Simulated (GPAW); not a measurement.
# free-standing square Fe monolayer, spacing 2.822 A: cost and accuracy of the plane-wave cutoff, part 2 of 2

Two starts of free-standing square Fe monolayer, spacing 2.822 A are run at each rung of the plane-wave cutoff. Which rung is enough?

GPAW 26.7.0; PBE; plane waves with GPAW's PAW setups, scalar-relativistic.

So far, largest spin moment in the augmentation sphere (μB): step 2 (rung 1 (250 eV), start ferro +) 3.08; step 5 (rung 2 (325 eV), start antiferro q=(0,1/2,0) +-) 3.03; step 6 (rung 3 (400 eV), start ferro +) 3.08; step 7 (rung 3 (400 eV), start antiferro q=(0,1/2,0) +-) 3.03; step 8 (rung 4 (500 eV), start ferro +) 3.08.

## 9. Rung 4 (500 eV), start antiferro q=(0,1/2,0) +-

Contents of order2.py:

```python
import json
import numpy as np
from ase import Atoms
from ase.parallel import paropen, parprint
from gpaw import GPAW

atoms = Atoms(['Fe', 'Fe'],
    cell=[[2.822, 0.0, 0.0],
         [0.0, 5.644, 0.0],
         [0.0, 0.0, 14.0]],
    scaled_positions=[[0.0, 0.0, 0.5],
         [0.0, 0.5, 0.5]],
    pbc=True,
    magmoms=[2.8, -2.8])
atoms.calc = GPAW(mode={'name': 'pw', 'ecut': 500},
    xc='PBE',
    kpts={'size': (10, 5, 1), 'gamma': True},
    occupations={'name': 'fermi-dirac', 'width': 0.05},
    convergence={'density': 1e-05, 'energy': 1e-05},
    maxiter=200,
    txt='order2.txt')
e = atoms.get_potential_energy(force_consistent=True)
res = {'free_energy': e, 'energy_sigma0': atoms.get_potential_energy(), 'fermi_energy': atoms.calc.get_fermi_level()}
res['moments'] = atoms.get_magnetic_moments().tolist()
res['total'] = atoms.get_magnetic_moment()
parprint('site moments (muB):', np.round(res['moments'], 3))
parprint(f"total moment: {res['total']:.3f} muB")
parprint(f'free energy: {e:.6f} eV')
atoms.calc.write('order2.gpw')
with paropen('results.json', 'w') as f:
    json.dump(res, f)
```

Launch:

```bash
$ OMP_NUM_THREADS=1 python3 order2.py > order2.log
```

What it wrote:

```text
site moments (muB): [ 3.032 -3.032]
total moment: 0.000 muB
free energy: -12.545185 eV

--- order2.txt ---
Input parameters:
  mode=PW(ecut=500),
  convergence={'density': 1e-05, 'energy': 1e-05},
  kpts=MonkhorstPack(size=(10, 5, 1), gamma=True),
  maxiter=200,
  occupations=Occupations(name='fermi-dirac', width=0.05),
  xc=XC(name='PBE')

Diagonalizing LCAO Hamiltonian
Converting LCAO to pw mode
    .------.
[...]
|          3 |        -4.986 |     1.000 |        -4.986 |     1.000 |
|          4 |        -4.538 |     1.000 |        -4.538 |     1.000 |
[...]
|         10 |        -1.745 |     0.000 |        -1.745 |     0.000 |
|         11 |        -1.700 |     0.000 |        -1.700 |     0.000 |
|         12 |        -0.856 |     0.000 |        -0.856 |     0.000 |
|         13 |         0.284 |     0.000 |         0.284 |     0.000 |

No gap
No difference between direct/indirect transitions


[key lines of the parts left out:]
Free energy:     -12.545185
Converged in 22 steps
dipole moment: (-13.634934, -13.634962, -0.000138)  # |e|*Ang
Fermi level: -2.224
```

It took 79 s on 1 MPI rank of AMD EPYC 7R43, shared host; peak memory 0.28 GiB.

Numbers from this step:

| Item | Value |
| --- | --- |
| magnetization | 0 μB |
| final state | antiferromagnetic |
| largest moment | 3.032 μB |

This start lies +142.9 meV a seeded atom from the first, a change of -0.1 meV since rung 3; its largest moment is 3.03 μB.

## 10. Rung 5 (650 eV), start ferro +

Contents of order1.py:

```python
import json
import numpy as np
from ase import Atoms
from ase.parallel import paropen, parprint
from gpaw import GPAW

atoms = Atoms(['Fe'],
    cell=[[2.822, 0.0, 0.0],
         [0.0, 2.822, 0.0],
         [0.0, 0.0, 14.0]],
    scaled_positions=[[0.0, 0.0, 0.5]],
    pbc=True,
    magmoms=[2.8])
atoms.calc = GPAW(mode={'name': 'pw', 'ecut': 650},
    xc='PBE',
    kpts={'size': (10, 10, 1), 'gamma': True},
    occupations={'name': 'fermi-dirac', 'width': 0.05},
    convergence={'density': 1e-05, 'energy': 1e-05},
    maxiter=200,
    txt='order1.txt')
e = atoms.get_potential_energy(force_consistent=True)
res = {'free_energy': e, 'energy_sigma0': atoms.get_potential_energy(), 'fermi_energy': atoms.calc.get_fermi_level()}
res['moments'] = atoms.get_magnetic_moments().tolist()
res['total'] = atoms.get_magnetic_moment()
parprint('site moments (muB):', np.round(res['moments'], 3))
parprint(f"total moment: {res['total']:.3f} muB")
parprint(f'free energy: {e:.6f} eV')
atoms.calc.write('order1.gpw')
with paropen('results.json', 'w') as f:
    json.dump(res, f)
```

Launch:

```bash
$ OMP_NUM_THREADS=1 python3 order1.py > order1.log
```

What it wrote:

```text
site moments (muB): [3.079]
total moment: 3.272 muB
free energy: -6.426180 eV

--- order1.txt ---
Input parameters:
  mode=PW(ecut=650),
  convergence={'density': 1e-05, 'energy': 1e-05},
  kpts=MonkhorstPack(size=(10, 10, 1), gamma=True),
  maxiter=200,
  occupations=Occupations(name='fermi-dirac', width=0.05),
  xc=XC(name='PBE')

Diagonalizing LCAO Hamiltonian
Converting LCAO to pw mode
   .------.
  /|      |
[...]
|          3 |        -4.480 |     1.000 |        -1.554 |     0.000 |
|          4 |        -4.480 |     1.000 |        -1.526 |     0.000 |
|          5 |        -4.142 |     1.000 |        -1.526 |     0.000 |
|          6 |        -1.901 |     0.000 |        -0.610 |     0.000 |
|          7 |         1.193 |     0.000 |         1.296 |     0.000 |
|          8 |         2.343 |     0.000 |         2.368 |     0.000 |

No gap
No difference between direct/indirect transitions


[key lines of the parts left out:]
Free energy:      -6.426180
Converged in 13 steps
dipole moment: (-6.808417, -6.808417, -0.000069)  # |e|*Ang
Fermi level: -2.349
```

Wall time 34 s (1 MPI rank); peak memory 0.23 GiB.

Read from the output:

```
magnetization  : 3.272 μB
final state    : ferromagnetic
largest moment : 3.079 μB
```

The largest moment is that of rung 4, at 1.6 times its CPU time.

## 11. Rung 5 (650 eV), start antiferro q=(0,1/2,0) +-

order2.py is the script of step 9 with these lines changed:

```diff
@@ -14,3 +14,3 @@
     magmoms=[2.8, -2.8])
-atoms.calc = GPAW(mode={'name': 'pw', 'ecut': 500},
+atoms.calc = GPAW(mode={'name': 'pw', 'ecut': 650},
     xc='PBE',
```

Launch:

```bash
$ OMP_NUM_THREADS=1 python3 order2.py > order2.log
```

What it wrote:

```text
site moments (muB): [ 3.032 -3.032]
total moment: 0.000 muB
free energy: -12.567097 eV

--- order2.txt ---
Input parameters:
  mode=PW(ecut=650),
  convergence={'density': 1e-05, 'energy': 1e-05},
  kpts=MonkhorstPack(size=(10, 5, 1), gamma=True),
  maxiter=200,
  occupations=Occupations(name='fermi-dirac', width=0.05),
  xc=XC(name='PBE')

Diagonalizing LCAO Hamiltonian
Converting LCAO to pw mode
    .------.
[...]
|          3 |        -4.985 |     1.000 |        -4.985 |     1.000 |
|          4 |        -4.538 |     1.000 |        -4.538 |     1.000 |
[...]
|         10 |        -1.745 |     0.000 |        -1.745 |     0.000 |
|         11 |        -1.700 |     0.000 |        -1.700 |     0.000 |
|         12 |        -0.855 |     0.000 |        -0.855 |     0.000 |
|         13 |         0.284 |     0.000 |         0.284 |     0.000 |

No gap
No difference between direct/indirect transitions


[key lines of the parts left out:]
Free energy:     -12.567097
Converged in 23 steps
dipole moment: (-13.634531, -13.634559, -0.000138)  # |e|*Ang
Fermi level: -2.224
```

It took 2.2 min on 1 MPI rank; peak memory 0.36 GiB.

This step gave:

```
magnetization  : 0 μB
final state    : antiferromagnetic
largest moment : 3.032 μB
```

This start lies +142.6 meV a seeded atom from the first, a change of -0.2 meV since rung 4; its largest moment is 3.03 μB.

## 12. Rung 6 (800 eV), start ferro +

order1.py is the script of step 10 with these lines changed:

```diff
@@ -13,3 +13,3 @@
     magmoms=[2.8])
-atoms.calc = GPAW(mode={'name': 'pw', 'ecut': 650},
+atoms.calc = GPAW(mode={'name': 'pw', 'ecut': 800},
     xc='PBE',
```

Launch:

```bash
$ OMP_NUM_THREADS=1 python3 order1.py > order1.log
```

What it wrote:

```text
site moments (muB): [3.08]
total moment: 3.271 muB
free energy: -6.448722 eV

--- order1.txt ---
Input parameters:
  mode=PW(ecut=800),
  convergence={'density': 1e-05, 'energy': 1e-05},
  kpts=MonkhorstPack(size=(10, 10, 1), gamma=True),
  maxiter=200,
  occupations=Occupations(name='fermi-dirac', width=0.05),
  xc=XC(name='PBE')

Diagonalizing LCAO Hamiltonian
Converting LCAO to pw mode
   .------.
  /|      |
[...]
|          3 |        -4.480 |     1.000 |        -1.554 |     0.000 |
|          4 |        -4.480 |     1.000 |        -1.526 |     0.000 |
|          5 |        -4.143 |     1.000 |        -1.526 |     0.000 |
|          6 |        -1.900 |     0.000 |        -0.610 |     0.000 |
|          7 |         1.200 |     0.000 |         1.301 |     0.000 |
|          8 |         2.338 |     0.000 |         2.361 |     0.000 |

No gap
No difference between direct/indirect transitions


[key lines of the parts left out:]
Free energy:      -6.448722
Converged in 13 steps
dipole moment: (-6.809130, -6.809130, -0.000069)  # |e|*Ang
Fermi level: -2.348
```

Wall time 37 s (1 MPI rank); peak memory 0.27 GiB.

Numbers from this step:

- magnetization: 3.271 μB
- final state: ferromagnetic
- largest moment: 3.080 μB

The largest moment is that of rung 5, at 1.1 times its CPU time.

## 13. Rung 6 (800 eV), start antiferro q=(0,1/2,0) +-

order2.py is the script of step 11 with these lines changed:

```diff
@@ -14,3 +14,3 @@
     magmoms=[2.8, -2.8])
-atoms.calc = GPAW(mode={'name': 'pw', 'ecut': 650},
+atoms.calc = GPAW(mode={'name': 'pw', 'ecut': 800},
     xc='PBE',
```

Launch:

```bash
$ OMP_NUM_THREADS=1 python3 order2.py > order2.log
```

What it wrote:

```text
site moments (muB): [ 3.034 -3.034]
total moment: 0.000 muB
free energy: -12.612193 eV

--- order2.txt ---
Input parameters:
  mode=PW(ecut=800),
  convergence={'density': 1e-05, 'energy': 1e-05},
  kpts=MonkhorstPack(size=(10, 5, 1), gamma=True),
  maxiter=200,
  occupations=Occupations(name='fermi-dirac', width=0.05),
  xc=XC(name='PBE')

Diagonalizing LCAO Hamiltonian
Converting LCAO to pw mode
    .------.
[...]
|          3 |        -4.983 |     1.000 |        -4.984 |     1.000 |
|          4 |        -4.538 |     1.000 |        -4.538 |     1.000 |
[...]
|         10 |        -1.745 |     0.000 |        -1.745 |     0.000 |
|         11 |        -1.699 |     0.000 |        -1.699 |     0.000 |
|         12 |        -0.855 |     0.000 |        -0.855 |     0.000 |
|         13 |         0.284 |     0.000 |         0.284 |     0.000 |

No gap
No difference between direct/indirect transitions


[key lines of the parts left out:]
Free energy:     -12.612193
Converged in 21 steps
dipole moment: (-13.635984, -13.636011, -0.000138)  # |e|*Ang
Fermi level: -2.223
```

Wall time 2.9 min (1 MPI rank); peak memory 0.46 GiB.

Numbers from this step:

```
magnetization  : 0 μB
final state    : antiferromagnetic
largest moment : 3.034 μB
```

This start lies +142.6 meV a seeded atom from the first, a change of -0.0 meV since rung 5; its largest moment is 3.03 μB.

## 14. Side by side

Ladder, by row:

```
rung  cutoff (eV)  state from the first start  state from the second start  second less first (meV a seeded atom)  moment, first (μB)  moment, second (μB)  CPU time (s)
   1          250               ferromagnetic            antiferromagnetic                                    143               3.076                3.025         57.91
   2          325               ferromagnetic            antiferromagnetic                                  142.5               3.077                3.025         59.05
   3          400               ferromagnetic            antiferromagnetic                                    143               3.078                 3.03         84.22
   4          500               ferromagnetic            antiferromagnetic                                  142.9               3.079                3.032         99.36
   5          650               ferromagnetic            antiferromagnetic                                  142.6               3.079                3.032         167.3
   6          800               ferromagnetic            antiferromagnetic                                  142.6                3.08                3.034         209.3
```

## 15. Results

```yaml
range_of_the_moment_in_the_table_first_start: 3.08 to 3.08 μB
range_of_cpu_time: 58 s to 3.5 min
range_of_the_energy_difference: 143 to 143 meV a seeded atom
first_rung_from_which_all_stay_within_7p1_mev_of_the_last: 1
```

What this shows: From rung 1 on the result stays within 0.38 meV of the last rung, inside the margin of 7.1 meV set for it, at 28 % of the last rung's cost. The first start ends lower on every rung of the table; whether functional and cell give the true order is another question.

[Logs and program files are shortened in this print: banners, set-up blocks, solver, clock and traceback lines can be left out without a mark of their own.]

[Logs are printed without paths, hosts, clocks, repeated set-up lines and the standing remarks that a program may print on its own settings, such as how far it seeks lower states.]

[Hosts, paths, dates, database ids (printed as entryN), source tags and the programs' standing remarks are cut or masked in the printed files.]

[Where a cell is said to come from a database of computed structures, the database is the Materials Project.]
